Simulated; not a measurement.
# Simulated STM of Fe(110)-(2x1) missing row, part 2 of 4

What would an STM show on Fe(110)-(2x1) missing row at several biases?

Plane-wave DFT, r2SCAN, built-in PAW (the session's first sound run).

So far, work function, upper face (eV): step 2 (relaxing the slab) 3.76.

**3. Band densities for the images**

This step: plane-wave DFT, r2SCAN, built-in PAW; Tersoff-Hamann images.

In the Tersoff-Hamann model the current follows the density of the states between the Fermi level and the bias, at the tip's place. That density is a faint tail, so the mesh is dense, empty bands are added and converged tightly, and narrow windows give the spectrum.

input.yaml

```yaml
crystal:
  lattice:
    - [4.9709858177, 0.0, 0.0]
    - [0.8284976363, 2.3433451873, 0.0]
    - [0.0, 0.0, 23.088189386]
  atoms:
    - { symbol: Fe, position: [0.0, 0.0, 0.3681535983], spin: 2.5 }
    - { symbol: Fe, position: [0.5, 0.0, 0.3681535983], spin: 2.5 }
    - { symbol: Fe, position: [0.25, 0.5, 0.4560511994], spin: 2.5 }
    - { symbol: Fe, position: [0.75, 0.5, 0.4560511994], spin: 2.5 }
    - { symbol: Fe, position: [-0.0091078678, 0.0475719209, 0.5447327241], spin: 2.5 }
    - { symbol: Fe, position: [0.5091078678, -0.0475719209, 0.5447327241], spin: 2.5 }
    - { symbol: Fe, position: [0.25, 0.5, 0.6227881719], spin: 2.5 }
magnetization:
  spin_polarized: true
kpoints:
  mp_grid: { grid: [14, 26, 1] }
hamiltonian:
  xc: r2scan
scf:
  occupations: { method: fermi_dirac, width: 0.05 }
  convergence: { dr2_threshold: 1.0e-09 }
  n_extra_bands: 17
efield:
  axis: 3
  dipole_correction: true
  ramp_position: 0.97
  ramp_width: 0.06
output:
  band_densities:
    - { e_range: [-0.2, 0] }
    - { e_range: [-0.7, 0] }
    - { e_range: [-1.5, 0] }
    - { e_range: [0, 0.2] }
    - { e_range: [0, 0.7] }
    - { e_range: [0, 1.5] }
    - { e_range: [-2.0, -1.8] }
    - { e_range: [-1.8, -1.6] }
    - { e_range: [-1.6, -1.4] }
    - { e_range: [-1.4, -1.2] }
    - { e_range: [-1.2, -1.0] }
    - { e_range: [-1.0, -0.8] }
    - { e_range: [-0.8, -0.6] }
    - { e_range: [-0.6, -0.4] }
    - { e_range: [-0.4, -0.2] }
    - { e_range: [0.2, 0.4] }
    - { e_range: [0.4, 0.6] }
    - { e_range: [0.6, 0.8] }
    - { e_range: [0.8, 1.0] }
    - { e_range: [1.0, 1.2] }
    - { e_range: [1.2, 1.4] }
    - { e_range: [1.4, 1.6] }
    - { e_range: [1.6, 1.8] }
    - { e_range: [1.8, 2.0] }
  band_residual_tolerance: 0.0001
  dos: { projected: true, e_range: [-5, 4] }
  write_potential: true
  write_density: true
  volumetric_format: npy
```

On the command line:

```
$ dft run input.yaml --threads 8 --pin off --max-ram 12288MiB --backend cpu --events-out ev --progress --plain --runs-dir out
```

Numbers of over 12 decimals in the logs are rounded to 6 here.

Output:

```text
Warning: the band count 73 (scf.n_extra_bands) hosts the net moment |M| = 17.5000 μB (N_el = 112) but caps the reachable moment at 2·n_bands − N_el = 34.0000 μB, below the 78 bands that the automatic rule leaves for it — a moment growing past the seed, or the majority channel's smearing tail, pins there with fewer empty majority states than that count leaves; raise or omit scf.n_extra_bands unless the cap is intended
[...]
Crystal: 7 atoms, lattice volume = 268.948 Å³
Basis set: ecut = 500 eV, 6869 PW (Γ), exchange–correlation on 160×80×720 points (64 copies of the dense FFT grid, shifted against one another)
Bands: 73, of which v1, the nominal top of the filled ones, is band 56 counted from 1 (55 counted from 0)
Symmetry: 2 space group operations
k-points: 184 of 364
[...]
Starting moments: Σ|m| = 17.5 μB on 7 of 7 sites
[...]
SCF iter   1: F=—  HF=-31392.922882 eV  |F-HF|=—  |Δ(HF+E_count)|=         —  Δρ=5.03e-2 (↑2.27e-2 ↓5.03e-2)  dr2=1.57e1  dr2_τ=6.44e-2  dr2_m=2.89e0  M=18.650 μB ∫|m|=18.974 μB  β_m=1.00  ethr=3.10e-3  p=-0.000 e·Å  D=-8.18e-8 V/Å  ΔV_dip=0.00 eV  dr2_dipole=2.59e-1  V_vac-E_F(+/−)=7.56/7.56 eV  ⟨swp⟩=10.4  Hψ=139908  notcnv=0  defer=85
[...]
SCF iter  30: F=-31397.063491 eV  HF=-31397.063491 eV  |F-HF|=1.31e-10  |Δ(HF+E_count)|=  4.73e-11  Δρ=6.86e-8 (↑2.40e-8 ↓6.86e-8)  dr2=4.91e-11  dr2_τ=1.06e-13  dr2_m=1.88e-12  M=19.708 μB ∫|m|=21.673 μB  ethr=1.00e-12  p=0.074 e·Å  D=4.97e-2 V/Å  ΔV_dip=-1.15 eV  dr2_dipole=5.43e-12  V_vac-E_F(+/−)=3.75/4.90 eV  ⟨swp⟩=6.1  Hψ=45332  notcnv=0
SCF 1 converged in 30 iterations: F = -31397.063491 eV  dr2 = 4.91e-11
[...]
this state was not tested for a lower state beside it, because the mixer in use, unlike msr1, does not test its closes by its own steps (another_mixer; see scf.mixing.algorithm and scf.lower_state_search)
NSCF: frozen V_eff on 176 k-points
[...]
SCF converged after 30 iterations
an eigenvalue changed by more than its tolerance at an iteration that met the thresholds in force, so the SCF went on 2 times, its first undamped step at iteration 26: the last check found none over its tolerance
Magnetization: 19.7082 μB (65.8541 up, 46.1459 down)
Absolute magnetization: 21.6782 μB (∫|ρ↑−ρ↓|, with the PAW one-centre terms)
[...]
Per-site moments (μB) at R_I (Å): [(2.960005, 1.025266), (2.960005, 1.025266), (2.845648, 1.025266), (2.775116, 1.009823), (2.825817, 0.975317), (2.825817, 0.975317), (2.985741, 0.975317)]
Free energy (F): -31397.063491 eV
[...]
Internal energy: -31397.014916 eV  (E = F + TS)
E sigma→0 (E₀):  -31397.039204 eV
Entropy (-TS):   -0.048575 eV (-6.939 meV/atom)
Fermi energy:    2.609526 eV
Dipole field:    D = 0.049671 V/Å  (p = 0.073826 e·Å, saw-weighted, corrected)
Work function:   Φ+ = 3.7491 eV   Φ− = 4.8959 eV
[...]
--- Band table (eV; the first three rows and the last of 368) ---
  k-point 0 ↑: bands = [... 52 lower, 0.5045, 0.5114, 0.5487, 0.5997, 0.6099, 0.6389, 0.7110, 0.7365, ... 13 higher]
  k-point 1 ↑: bands = [... 52 lower, 0.4729, 0.4970, 0.5078, 0.5742, 0.6144, 0.6373, 0.6840, 0.7378, ... 13 higher]
  k-point 2 ↑: bands = [... 52 lower, 0.3913, 0.4318, 0.4608, 0.5532, 0.5970, 0.6145, 0.6545, 0.7361, ... 13 higher]
  k-point 183 ↓: bands = [... 52 lower, 4.1854, 4.5412, 4.5573, 4.7559, 4.8840, 5.1911, 5.2471, 5.3411, ... 13 higher]
--- Band densities, each state counted as filled ---
  window                                       electrons  max residual (eV)  cut levels
  e_range: [-0.2, 0]                 0.252747 + 1.010989             4.8e-6           0
  e_range: [-0.7, 0]                 0.750000 + 4.604396             4.8e-6           0
  e_range: [-1.5, 0]                4.406593 + 10.505495             4.8e-6           0
  e_range: [0, 0.2]                  0.206044 + 0.774725             7.6e-6           0
  e_range: [0, 0.7]                  0.741758 + 2.164835             3.7e-5           0
  e_range: [0, 1.5]                  1.697802 + 5.651099             4.5e-5           0
  e_range: [-2, -1.8]                3.098901 + 0.436813             3.4e-6           0
  e_range: [-1.8, -1.6]              1.829670 + 0.406593             3.5e-6           0
  e_range: [-1.6, -1.4]              1.263736 + 1.291209             4.2e-6           0
  e_range: [-1.4, -1.2]              1.173077 + 1.318681             4.1e-6           0
  e_range: [-1.2, -1]                1.032967 + 1.560440             4.3e-6           0
  e_range: [-1, -0.8]                0.686813 + 1.436813             4.0e-6           0
  e_range: [-0.8, -0.6]              0.302198 + 1.697802             4.1e-6           0
  e_range: [-0.6, -0.4]              0.208791 + 1.271978             4.1e-6           0
  e_range: [-0.4, -0.2]              0.153846 + 1.467033             4.5e-6           0
  e_range: [0.2, 0.4]                0.164835 + 0.587912             1.1e-5           0
  e_range: [0.4, 0.6]                0.247253 + 0.554945             3.2e-5           0
  e_range: [0.6, 0.8]                0.228022 + 0.549451             4.5e-5           0
  e_range: [0.8, 1]                  0.173077 + 0.689560             3.9e-5           0
  e_range: [1, 1.2]                  0.219780 + 0.931319             3.7e-5           0
  e_range: [1.2, 1.4]                0.299451 + 1.074176             2.9e-5           0
  e_range: [1.4, 1.6]                0.244505 + 1.123626             4.0e-5           0
  e_range: [1.6, 1.8]                0.178571 + 1.104396             2.1e-5           0
  e_range: [1.8, 2]                  0.271978 + 1.593407             5.8e-6           0
```

The job ended after 12 min (8 threads of Arm Neoverse V2, shared host; peak memory 8.6 GiB; 1.6 h of CPU time).

In the SCF lines HF is the Harris–Foulkes energy and dr2 the Hartree energy of the density residual, in eV; the loop may stop once dr2 is under the threshold and the program's other checks hold. Hψ counts applications of the Hamiltonian.

Numbers from this step:

```
energy at zero smearing        : -31397.0392 eV
total moment                   : 19.71 μB
site moments                   : 2.960, 2.960, 2.846, 2.775, 2.826, 2.826, 2.986 μB
work function, upper face      : 3.749 eV
work function, lower face      : 4.896 eV
dipole along the normal        : 0.07383 e·Å
decay constant at -0.2 V       : 1.059 Å⁻¹
decay constant at -0.7 V       : 1.090 Å⁻¹
decay constant at -1.5 V       : 1.126 Å⁻¹
decay constant at +0.2 V       : 1.036 Å⁻¹
decay constant at +0.7 V       : 1.031 Å⁻¹
decay constant at +1.5 V       : 0.8749 Å⁻¹
step between the vacuum levels : -1.147 eV
```

Tip height over the top atom over a1 and a2. Constant current at the density 9.183e-05 e/Å^3, sample bias +0.2 V, tip polarisation 0.4 along the up spin.

Values in Å, 12 rows by 16 columns, each cell a mean:
```
3.00 3.08 3.14 3.18 3.19 3.18 3.13 3.07 2.97 2.86 2.74 2.65 2.62 2.67 2.77 2.88
3.00 3.09 3.15 3.18 3.19 3.18 3.13 3.07 2.96 2.86 2.74 2.65 2.62 2.67 2.77 2.88
3.00 3.09 3.15 3.18 3.20 3.18 3.14 3.07 2.96 2.86 2.74 2.65 2.62 2.67 2.77 2.88
3.00 3.09 3.15 3.19 3.20 3.18 3.14 3.07 2.97 2.86 2.74 2.65 2.62 2.67 2.77 2.88
3.00 3.09 3.15 3.19 3.20 3.18 3.14 3.07 2.97 2.86 2.74 2.65 2.62 2.67 2.77 2.88
3.00 3.09 3.15 3.19 3.20 3.18 3.14 3.07 2.97 2.86 2.74 2.65 2.62 2.67 2.76 2.88
3.00 3.09 3.15 3.19 3.20 3.18 3.14 3.08 2.97 2.86 2.75 2.65 2.62 2.66 2.76 2.88
3.00 3.08 3.15 3.18 3.20 3.18 3.14 3.08 2.97 2.86 2.75 2.65 2.62 2.66 2.76 2.88
3.00 3.08 3.14 3.18 3.20 3.18 3.14 3.08 2.97 2.86 2.75 2.65 2.62 2.66 2.76 2.87
3.00 3.08 3.14 3.18 3.20 3.18 3.14 3.07 2.97 2.86 2.75 2.66 2.62 2.67 2.76 2.87
3.00 3.08 3.14 3.18 3.19 3.18 3.14 3.07 2.97 2.86 2.75 2.66 2.62 2.67 2.76 2.88
3.00 3.08 3.14 3.18 3.19 3.18 3.14 3.07 2.97 2.86 2.75 2.66 2.62 2.67 2.76 2.88
```
Columns: a1 from 0 to 0.95; rows upwards: a2 from 0 to 0.95.

Tip height over the top atom over a1 and a2. Constant current at the density 1.496e-06 e/Å^3, sample bias +0.2 V, tip polarisation 0.4 along the up spin.

Values in Å, 12 rows by 16 columns, each cell a mean:
```
5.01 5.04 5.07 5.09 5.09 5.08 5.06 5.04 4.99 4.95 4.91 4.89 4.88 4.89 4.92 4.96
5.01 5.04 5.07 5.09 5.09 5.08 5.06 5.04 4.99 4.95 4.91 4.89 4.88 4.89 4.92 4.96
5.01 5.04 5.07 5.09 5.09 5.08 5.06 5.04 4.99 4.95 4.91 4.89 4.88 4.89 4.92 4.96
5.01 5.04 5.07 5.09 5.09 5.08 5.06 5.04 4.99 4.95 4.91 4.89 4.88 4.89 4.92 4.96
5.01 5.04 5.07 5.09 5.09 5.08 5.06 5.04 4.99 4.95 4.91 4.89 4.88 4.89 4.92 4.96
5.01 5.04 5.07 5.09 5.09 5.08 5.06 5.04 4.99 4.95 4.91 4.89 4.88 4.89 4.92 4.96
5.01 5.04 5.07 5.09 5.09 5.08 5.06 5.04 4.99 4.95 4.91 4.89 4.88 4.89 4.92 4.96
5.01 5.04 5.07 5.09 5.09 5.08 5.07 5.04 4.99 4.95 4.91 4.89 4.88 4.89 4.92 4.96
5.00 5.04 5.07 5.09 5.09 5.08 5.06 5.04 4.99 4.95 4.91 4.89 4.88 4.89 4.92 4.96
5.00 5.04 5.07 5.09 5.09 5.08 5.06 5.04 4.99 4.95 4.91 4.89 4.88 4.89 4.92 4.96
5.01 5.04 5.07 5.09 5.09 5.08 5.06 5.04 4.99 4.95 4.91 4.89 4.88 4.89 4.92 4.96
5.01 5.04 5.07 5.09 5.09 5.08 5.06 5.04 4.99 4.95 4.91 4.89 4.88 4.89 4.92 4.96
```
Columns: a1 from 0 to 0.95; rows upwards: a2 from 0 to 0.95.

Tip height over the top atom over a1 and a2. Constant current at the density 4.637e-06 e/Å^3, sample bias +0.7 V.

Values in Å, 12 rows by 16 columns, each cell a mean:
```
5.01 5.05 5.09 5.11 5.12 5.11 5.08 5.05 4.99 4.94 4.88 4.84 4.83 4.85 4.89 4.94
5.01 5.05 5.09 5.11 5.12 5.11 5.08 5.05 4.99 4.94 4.88 4.84 4.83 4.85 4.89 4.94
5.01 5.05 5.09 5.11 5.12 5.11 5.08 5.05 4.99 4.94 4.88 4.84 4.83 4.85 4.89 4.94
5.01 5.05 5.09 5.11 5.12 5.11 5.08 5.05 4.99 4.94 4.88 4.84 4.83 4.85 4.89 4.94
5.01 5.05 5.09 5.11 5.12 5.11 5.08 5.05 4.99 4.94 4.88 4.84 4.83 4.85 4.89 4.94
5.01 5.05 5.09 5.11 5.12 5.11 5.08 5.05 4.99 4.93 4.88 4.84 4.83 4.85 4.89 4.94
5.01 5.05 5.09 5.11 5.12 5.11 5.08 5.05 4.99 4.93 4.88 4.84 4.83 4.85 4.89 4.94
5.01 5.05 5.09 5.11 5.12 5.11 5.08 5.05 4.99 4.93 4.88 4.84 4.83 4.85 4.89 4.94
5.01 5.05 5.09 5.11 5.12 5.11 5.08 5.05 4.99 4.93 4.88 4.84 4.83 4.85 4.89 4.94
5.01 5.05 5.09 5.11 5.12 5.11 5.08 5.05 4.99 4.93 4.88 4.84 4.83 4.85 4.89 4.94
5.01 5.05 5.09 5.11 5.12 5.11 5.08 5.05 4.99 4.93 4.88 4.84 4.83 4.85 4.89 4.94
5.01 5.05 5.09 5.11 5.12 5.11 5.08 5.05 4.99 4.93 4.88 4.84 4.83 4.85 4.89 4.94
```
Columns: a1 from 0 to 0.95; rows upwards: a2 from 0 to 0.95.

Tip height over the top atom over a1 and a2. Constant current at the density 8.879e-07 e/Å^3, sample bias -0.2 V.

Ten even steps from '_' (4.89 Å) to '@' (5.08 Å):
```
++##%%@@@@@@@@@@%%##++==::..______..::==
++##%%@@@@@@@@@@%%##++==::..______..::==
++##%%@@@@@@@@@@%%##++==::..______..::==
++##%%@@@@@@@@@@%%##++==::..______..::==
++##%%@@@@@@@@@@%%##++==::..______..::==
++##%%@@@@@@@@@@%%##++==::..______..::==
++##%%@@@@@@@@@@%%##++==::..______..::==
++##%%@@@@@@@@@@%%##++==::..______..::==
++##%%@@@@@@@@@@%%##++==::..______..::==
++##%%@@@@@@@@@@%%##++==::..______..::==
++##%%@@@@@@@@@@%%##++==::..______..::==
++##%%@@@@@@@@@@%%##++==::..______..::==
++##%%@@@@@@@@@@%%##++==::..______..::==
++##%%@@@@@@@@@@%%##++==::..______..::==
++##%%@@@@@@@@@@%%##++==::..______..::==
++##%%@@@@@@@@@@%%##++==::..______..::==
++##%%@@@@@@@@@@%%##++==::..______..::==
++##%%@@@@@@@@@@%%##++==::..______..::==
++##%%@@@@@@@@@@%%##++==::..______..::==
++##%%@@@@@@@@@@%%##++==::..______..::==
```
Columns: a1 from 0 to 0.95; rows upwards: a2 from 0 to 0.95.

Density over a1 and a2. Constant height 5 Å over the top atom, sample bias -0.2 V.

Values in units of 1e-6 e/Å³, 12 rows by 16 columns, each cell a mean:
```
0.9 1.0 1.0 1.1 1.1 1.0 1.0 1.0 0.9 0.8 0.8 0.7 0.7 0.7 0.8 0.8
0.9 1.0 1.0 1.1 1.1 1.0 1.0 1.0 0.9 0.8 0.8 0.7 0.7 0.7 0.8 0.8
0.9 1.0 1.0 1.1 1.1 1.0 1.0 1.0 0.9 0.8 0.8 0.7 0.7 0.7 0.8 0.8
0.9 1.0 1.0 1.1 1.1 1.0 1.0 1.0 0.9 0.8 0.8 0.7 0.7 0.7 0.8 0.8
0.9 1.0 1.0 1.1 1.1 1.0 1.0 1.0 0.9 0.8 0.8 0.7 0.7 0.7 0.8 0.8
0.9 1.0 1.0 1.1 1.1 1.1 1.0 1.0 0.9 0.8 0.8 0.7 0.7 0.7 0.8 0.8
0.9 1.0 1.0 1.1 1.1 1.1 1.0 1.0 0.9 0.8 0.8 0.7 0.7 0.7 0.8 0.8
0.9 1.0 1.0 1.1 1.1 1.1 1.0 1.0 0.9 0.8 0.8 0.7 0.7 0.7 0.8 0.8
0.9 1.0 1.0 1.1 1.1 1.0 1.0 1.0 0.9 0.8 0.8 0.7 0.7 0.7 0.8 0.8
0.9 1.0 1.0 1.1 1.1 1.0 1.0 1.0 0.9 0.8 0.8 0.7 0.7 0.7 0.8 0.8
0.9 1.0 1.0 1.1 1.1 1.0 1.0 1.0 0.9 0.8 0.8 0.7 0.7 0.7 0.8 0.8
0.9 1.0 1.0 1.1 1.1 1.0 1.0 1.0 0.9 0.8 0.8 0.7 0.7 0.7 0.8 0.8
```
Columns: a1 from 0 to 0.95; rows upwards: a2 from 0 to 0.95.

The local density of states 4 A over the top atom by energy, zero at the Fermi level; values in e/(Å³ eV):

| energy (eV) | mean over the cell | over Fe (atom 7) |
| --- | --- | --- |
| -1.90 | 1.1e-5 | 1.6e-5 |
| -1.70 | 1.1e-5 | 1.8e-5 |
| -1.50 | 1.2e-5 | 1.7e-5 |
| -1.30 | 1.2e-5 | 1.5e-5 |
| -1.10 | 1.1e-5 | 1.4e-5 |
| -0.90 | 1.7e-5 | 2.3e-5 |
| -0.70 | 2.7e-5 | 4.0e-5 |
| -0.50 | 3.0e-5 | 3.9e-5 |
| -0.30 | 4.0e-5 | 5.1e-5 |
| -0.10 | 3.8e-5 | 5.0e-5 |
| 0.10 | 4.6e-5 | 6.0e-5 |
| 0.30 | 4.5e-5 | 6.7e-5 |
| 0.50 | 8.0e-5 | 1.1e-4 |
| 0.70 | 6.7e-5 | 8.8e-5 |
| 0.90 | 1.2e-4 | 1.4e-4 |
| 1.10 | 2.9e-4 | 3.6e-4 |
| 1.30 | 6.4e-4 | 8.0e-4 |
| 1.50 | 5.6e-4 | 7.7e-4 |
| 1.70 | 2.7e-4 | 3.9e-4 |
| 1.90 | 4.4e-4 | 5.6e-4 |

The spin polarisation of the vacuum states at 4 A by energy, zero at the Fermi level:

| energy (eV) | mean over the cell | over Fe (atom 7) |
| --- | --- | --- |
| -1.90 | 0.902 | 0.918 |
| -1.70 | 0.958 | 0.969 |
| -1.50 | 0.473 | 0.667 |
| -1.30 | 0.254 | 0.501 |
| -1.10 | 0.515 | 0.613 |
| -0.90 | 0.729 | 0.775 |
| -0.70 | 0.568 | 0.674 |
| -0.50 | 0.563 | 0.765 |
| -0.30 | 0.569 | 0.700 |
| -0.10 | 0.740 | 0.848 |
| 0.10 | 0.800 | 0.851 |
| 0.30 | 0.780 | 0.813 |
| 0.50 | 0.702 | 0.694 |
| 0.70 | 0.273 | 0.332 |
| 0.90 | -0.155 | -0.0560 |
| 1.10 | -0.280 | -0.226 |
| 1.30 | -0.439 | -0.400 |
| 1.50 | -0.421 | -0.465 |
| 1.70 | -0.476 | -0.532 |
| 1.90 | 0.0805 | 0.0568 |

States from 0 to 0.7 eV. Table of planar mean of the window's density by height over the top atom:

| height over the top atom (Å) | planar mean of the window's density (e/Å³) |
| --- | --- |
| 1.50 | 0.00437 |
| 1.75 | 0.00293 |
| 2.00 | 0.00191 |
| 2.25 | 0.00121 |
| 2.50 | 7.6e-4 |
| 2.75 | 4.7e-4 |
| 3.00 | 2.8e-4 |
| 3.25 | 1.7e-4 |
| 3.50 | 1.0e-4 |
| 3.75 | 6.2e-5 |
| 4.00 | 3.7e-5 |
| 4.25 | 2.2e-5 |
| 4.50 | 1.3e-5 |
| 4.75 | 7.8e-6 |
| 5.00 | 4.6e-6 |
| 5.25 | 2.8e-6 |
| 5.50 | 1.6e-6 |
| 5.75 | 9.8e-7 |
| 6.00 | 5.8e-7 |
| 6.25 | 3.5e-7 |
| 6.50 | 2.1e-7 |
| 6.75 | 1.2e-7 |
| 7.00 | 7.3e-8 |

Projected DOS per atom over height of the atomic layer and energy from the Fermi level. Layers: Fe2 Fe2 Fe2 Fe from below.

Ten even steps from '_' (0.27 states/eV) to '@' (2.69 states/eV), each cell a mean:
```
________
::----..
++##**==
====--==
--::--==
::....==
..__..==
..____::
..____..
--::..::
--::::++
====++==
==####==
--####==
@@@@%%++
##==++**
==::--##
**--==%%
==--==##
++++++++
::::..::
::--::::
```
Columns: height of the atomic layer (Å) from 8.5 to 14.4 (not evenly spaced); rows upwards: energy from the Fermi level (eV) from -4.97 to 3.57.

Site moment by atom:

| atom | site moment (μB) |
| --- | --- |
| Fe1 | 2.96 |
| Fe2 | 2.96 |
| Fe3 | 2.85 |
| Fe4 | 2.78 |
| Fe5 | 2.83 |
| Fe6 | 2.83 |
| Fe7 | 2.99 |

Spin density in the ca plane at fractional y = 0.000, with atoms of Fe within 0.2 Å of it.

Values in e/Å³, 7 rows by 16 columns, each cell a mean:
```
0.0 0.0 0.0 0.0 0.3 1.7 0.0 0.0 0.2 1.6 0.1 0.0 0.0 0.0 0.0 0.0
0.0 0.0 0.0 0.0 0.0 0.0 0.0 0.0 0.0 0.0 0.0 0.0 0.0 0.0 0.0 0.0
0.0 0.0 0.0 0.0 0.2 0.9 0.0 0.0 0.1 0.9 0.1 0.0 0.0 0.0 0.0 0.0
0.0 0.0 0.0 0.0 0.5 3.5 0.1 0.0 0.3 3.1 0.1 0.0 0.0 0.0 0.0 0.0
0.0 0.0 0.0 0.0 0.1 0.3 0.0 0.0 0.0 0.3 0.0 0.0 0.0 0.0 0.0 0.0
0.0 0.0 0.0 0.0 0.0 0.1 0.0 0.0 0.0 0.1 0.0 0.0 0.0 0.0 0.0 0.0
0.0 0.0 0.0 0.0 0.4 2.9 0.1 0.0 0.3 2.6 0.1 0.0 0.0 0.0 0.0 0.0
```
Columns run along c (16.0 Å, from fractional 0.15 to 0.84 of the cell), rows up along a (5.0 Å). Atoms in or near the plane, at fractional coordinates: Fe at (0.37, 0.00), Fe at (0.37, 0.50), Fe at (0.54, 0.99), Fe at (0.54, 0.51).

Band density in the ca plane at fractional y = 0.000, with atoms of Fe within 0.2 Å of it.

Values in Å⁻³, 7 rows by 16 columns, each cell a mean:
```
0.00 0.00 0.00 0.00 0.02 0.08 0.01 0.00 0.01 0.04 0.00 0.00 0.00 0.00 0.00 0.00
0.00 0.00 0.00 0.00 0.01 0.01 0.00 0.01 0.00 0.01 0.00 0.00 0.00 0.00 0.00 0.00
0.00 0.00 0.00 0.00 0.02 0.05 0.00 0.00 0.00 0.03 0.00 0.00 0.00 0.00 0.00 0.00
0.00 0.00 0.00 0.00 0.02 0.16 0.01 0.00 0.01 0.09 0.01 0.00 0.00 0.00 0.00 0.00
0.00 0.00 0.00 0.00 0.01 0.03 0.00 0.01 0.00 0.01 0.00 0.01 0.00 0.00 0.00 0.00
0.00 0.00 0.00 0.00 0.01 0.02 0.00 0.01 0.00 0.01 0.00 0.01 0.00 0.00 0.00 0.00
0.00 0.00 0.00 0.00 0.02 0.14 0.01 0.00 0.01 0.07 0.01 0.00 0.00 0.00 0.00 0.00
```
Columns run along c (16.0 Å, from fractional 0.15 to 0.84 of the cell), rows up along a (5.0 Å). Atoms in or near the plane, at fractional coordinates: Fe at (0.37, 0.00), Fe at (0.37, 0.50), Fe at (0.54, 0.99), Fe at (0.54, 0.51).

[end of part 2 of 4]

[Logs are printed without paths, hosts, clocks, repeated set-up lines and the standing remarks that a program may print on its own settings, such as how far it seeks lower states.]

[Hosts, paths, dates, database ids (printed as entryN), source tags and the programs' standing remarks are cut or masked in the printed files.]
